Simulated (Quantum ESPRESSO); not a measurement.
# Se on Al(110), longbridge start, 2x2 cell: work function, bands and core levels, part 3 of 7

Aim: how the adsorbate changes the work function, the valence spectrum and the core levels in Se on Al(110), longbridge start, 2x2 cell.

Quantum ESPRESSO 7.5; DFT, PBE, plane waves, ultrasoft GBRV pseudopotentials, scalar-relativistic.

So far, work function, upper face (eV): step 3 (the clean face: planar potential) 3.95.

## 5. Relaxation

System of this step: Al20Se. The cell holds 21 atoms: 1 Se and 20 Al. Cell: a = 8.080 Å, b = 5.713 Å, c = 22.113 Å, α = 90.0°, β = 90.0°, γ = 90.0°. It derives from Al. How the cell was made: adsorbate; added: Se; site: longbridge; coverage 0.25 monolayer; cell: 2x2; on one face. Regions: ad, 1 atom (1 Se); L1, 4 atoms (4 Al); L2, 4 atoms (4 Al); L3, 4 atoms (4 Al); rest, 8 atoms (8 Al). Vacuum lies along c.

The cut or typed positions aren't at rest, and spectra shift with geometry, so the relaxation comes first. 12 atoms are held to stand for the bulk. A dipole correction cancels the field between unlike faces.

Input file relax.in:

```
&control
  calculation = 'relax'
  prefix = 'pes'
  outdir = './tmp'
  pseudo_dir = './pp'
  tprnfor = .true.
  nstep = 45
  forc_conv_thr = 0.00117
  tefield = .true.
  dipfield = .true.
/
&system
  ibrav = 0
  nat = 21
  ntyp = 2
  ecutwfc = 40.0
  ecutrho = 200.0
  occupations = 'smearing'
  nbnd = 49
  smearing = 'fd'
  degauss = 0.00367
  edir = 3
  emaxpos = 0.98
  eopreg = 0.04
  eamp = 0.0
/
&electrons
  conv_thr = 1.3e-07
  mixing_beta = 0.3
  electron_maxstep = 120
  mixing_mode = 'local-TF'
/
&ions
/
ATOMIC_SPECIES
Se 78.9710 se_pbe_v1.uspp.F.UPF
Al 26.9815 al_pbe_v1.uspp.F.UPF
CELL_PARAMETERS angstrom
 8.080000000 0.000000000 0.000000000
 0.000000000 5.713422792 0.000000000
 0.000000000 0.000000000 22.113422792
ATOMIC_POSITIONS crystal
Se 0.252387205 0.000000000 0.660839479
Al 0.000000000 0.000000000 0.597529515
Al 0.500000000 0.000000000 0.597529515
Al 0.000000000 0.500000000 0.597529515
Al 0.500000000 0.500000000 0.597529515
Al 0.250000000 0.250000000 0.532937266
Al 0.750000000 0.250000000 0.532937266
Al 0.250000000 0.750000000 0.532937266
Al 0.750000000 0.750000000 0.532937266
Al 0.000000000 0.000000000 0.468345018 0 0 0
Al 0.500000000 0.000000000 0.468345018 0 0 0
Al 0.000000000 0.500000000 0.468345018 0 0 0
Al 0.500000000 0.500000000 0.468345018 0 0 0
Al 0.250000000 0.250000000 0.403752770 0 0 0
Al 0.750000000 0.250000000 0.403752770 0 0 0
Al 0.250000000 0.750000000 0.403752770 0 0 0
Al 0.750000000 0.750000000 0.403752770 0 0 0
Al 0.000000000 0.000000000 0.339160521 0 0 0
Al 0.500000000 0.000000000 0.339160521 0 0 0
Al 0.000000000 0.500000000 0.339160521 0 0 0
Al 0.500000000 0.500000000 0.339160521 0 0 0
K_POINTS automatic
4 6 1 0 0 0
```

The run is started by

```
$ OMP_NUM_THREADS=1 mpirun -n 4 pw.x -nk 2 -in relax.in > relax.out
```

The log of the run:

```text
[banner, memory and clock lines left out]
Program PWSCF v.7.5 starts

          URL

     Presently no symmetry can be used with electric field

     bravais-lattice index     =            0
     lattice parameter (alat)  =      15.2690  a.u.
     unit-cell volume          =    6889.0652 (a.u.)^3
     number of atoms/cell      =           21
     number of atomic types    =            2
     number of electrons       =        66.00
     number of Kohn-Sham states=           49
     kinetic-energy cutoff     =      40.0000  Ry
     charge density cutoff     =     200.0000  Ry
     scf convergence threshold =      1.3E-07
     mixing beta               =       0.3000
     number of iterations used =            8  local-TF  mixing
     energy convergence thresh.=      1.0E-04
     force convergence thresh. =      1.2E-03
     Exchange-correlation= SLA  PW   PBE  PBE
                           (   1   4   3   4   0   0   0)
     nstep                     =           45

     celldm(1)=  15.268987  celldm(2)=   0.000000  celldm(3)=   0.000000
     celldm(4)=   0.000000  celldm(5)=   0.000000  celldm(6)=   0.000000

     crystal axes: (cart. coord. in units of alat)
               a(1) = (   1.000000   0.000000   0.000000 )
               a(2) = (   0.000000   0.707107   0.000000 )
               a(3) = (   0.000000   0.000000   2.736810 )

     reciprocal axes: (cart. coord. in units 2 pi/alat)
               b(1) = (  1.000000  0.000000  0.000000 )
               b(2) = (  0.000000  1.414214  0.000000 )
               b(3) = (  0.000000  0.000000  0.365389 )

     PseudoPot. # 1 for Se read from file:
     ./pp/se_pbe_v1.uspp.F.UPF
     Pseudo is Ultrasoft + core correction, Zval =  6.0
     Generated by new atomic code, or converted to UPF format
     Using radial grid of  877 points,  6 beta functions with:
                l(1) =   0
                l(2) =   0
                l(3) =   1
[...]
Q(r) pseudized with  8 coefficients,  rinner =    1.300   1.300   1.300
                                                       1.300   1.300

     PseudoPot. # 2 for Al read from file:
     ./pp/al_pbe_v1.uspp.F.UPF
     Pseudo is Ultrasoft + core correction, Zval =  3.0
     Generated by new atomic code, or converted to UPF format
     Using radial grid of  893 points,  3 beta functions with:
[...]
l(2) =   1
                l(3) =   2
     Q(r) pseudized with  8 coefficients,  rinner =    0.900   0.900   0.900
                                                       0.900   0.900

     atomic species   valence    mass     pseudopotential
     Se                6.00    78.97100     Se( 1.00)
     Al                3.00    26.98150     Al( 1.00)

[...]
Al               0.0000000000        0.5000000000        0.3391605210    0   0   0
Al               0.5000000000        0.5000000000        0.3391605210    0   0   0

     XML data file
     NEW-OLD atomic charge density approx. for the potential

[...]
per-process dynamical memory:   249.0 Mb

     Self-consistent Calculation

[...]
total energy              =    -177.43960710 Ry
[...]
iteration #  8     ecut=    40.00 Ry     beta= 0.30
     Davidson diagonalization with overlap
     ethr =  3.88E-11,  avg # of iterations =  1.3

[...]
Adding external electric field

     Computed dipole along edir(3) :
        Dipole               -0.4155 Ry au,         -1.0561 Debye
        Dipole field         -0.0008 Ry au,

        Potential amp.        0.0608 Ry
        Total length         40.1168 bohr

     total energy              =    -177.43960710 Ry
     estimated scf accuracy    <       0.00000001 Ry

     iteration #  9     ecut=    40.00 Ry     beta= 0.30
     Davidson diagonalization with overlap
     ethr =  1.68E-11,  avg # of iterations =  2.0

     negative rho (up, down):  8.933E-04 0.000E+00

     Adding external electric field

     Computed dipole along edir(3) :
        Dipole               -0.4154 Ry au,         -1.0558 Debye
        Dipole field         -0.0008 Ry au,

        Potential amp.        0.0608 Ry
        Total length         40.1168 bohr

     End of self-consistent calculation

[...]
k = 0.2500 0.2357 0.0000 ( 29420 PWs)   bands (ev):

[...]
k = 0.2500 0.4714 0.0000 ( 29431 PWs)   bands (ev):

[...]
k = 0.2500-0.4714 0.0000 ( 29431 PWs)   bands (ev):

[...]
k = 0.2500-0.2357 0.0000 ( 29420 PWs)   bands (ev):

[...]
k =-0.5000 0.2357 0.0000 ( 29412 PWs)   bands (ev):

[...]
k =-0.5000 0.4714 0.0000 ( 29410 PWs)   bands (ev):

[...]
3.1293

          k =-0.5000-0.7071 0.0000 ( 29492 PWs)   bands (ev):

[...]
-0.2375  -0.2102  -0.0454   0.0370   1.2349   1.3409   1.3499   1.3801
     1.5578   1.7226   1.7609   2.0111   2.5658   2.7175   2.7333   3.0695
     3.5905

     the Fermi energy is    -0.1528 ev

!    total energy              =    -177.43960710 Ry
     estimated scf accuracy    <          5.7E-10 Ry
     smearing contrib. (-TS)   =      -0.00616134 Ry
     internal energy E=F+TS    =    -177.43344576 Ry

     The total energy is F=E-TS. E is the sum of the following terms:
     one-electron contribution =    -839.92666367 Ry
     hartree contribution      =     434.04426185 Ry
     xc contribution           =    -114.34411002 Ry
     ewald contribution        =     342.79275136 Ry
     electric field correction =       0.00031473 Ry

     convergence has been achieved in   9 iterations

     negative rho (up, down):  8.933E-04 0.000E+00

     Forces acting on atoms (cartesian axes, Ry/au):

[...]
atom    2 type  2   force =     0.00224446   -0.00000000    0.00292684
     atom    3 type  2   force =    -0.00160940   -0.00000001    0.00253672
     atom    4 type  2   force =     0
```

Elapsed: 52 min, on 4 MPI ranks of Arm Neoverse V1, shared host.

The run was cut off at the time limit before the relaxation met all its tests.

(Continued in part 4 of 7.)

[Logs are printed without paths, hosts, clocks, repeated set-up lines and the standing remarks that a program may print on its own settings, such as how far it seeks lower states.]

[Hosts, paths, dates, database ids (printed as entryN), source tags and the programs' standing remarks are cut or masked in the printed files.]

[Maps of the electrostatic potential energy from the unnamed code leave out the sawtooth potential of an applied field or a dipole correction, so their vacuum need not be flat; work functions include it.]
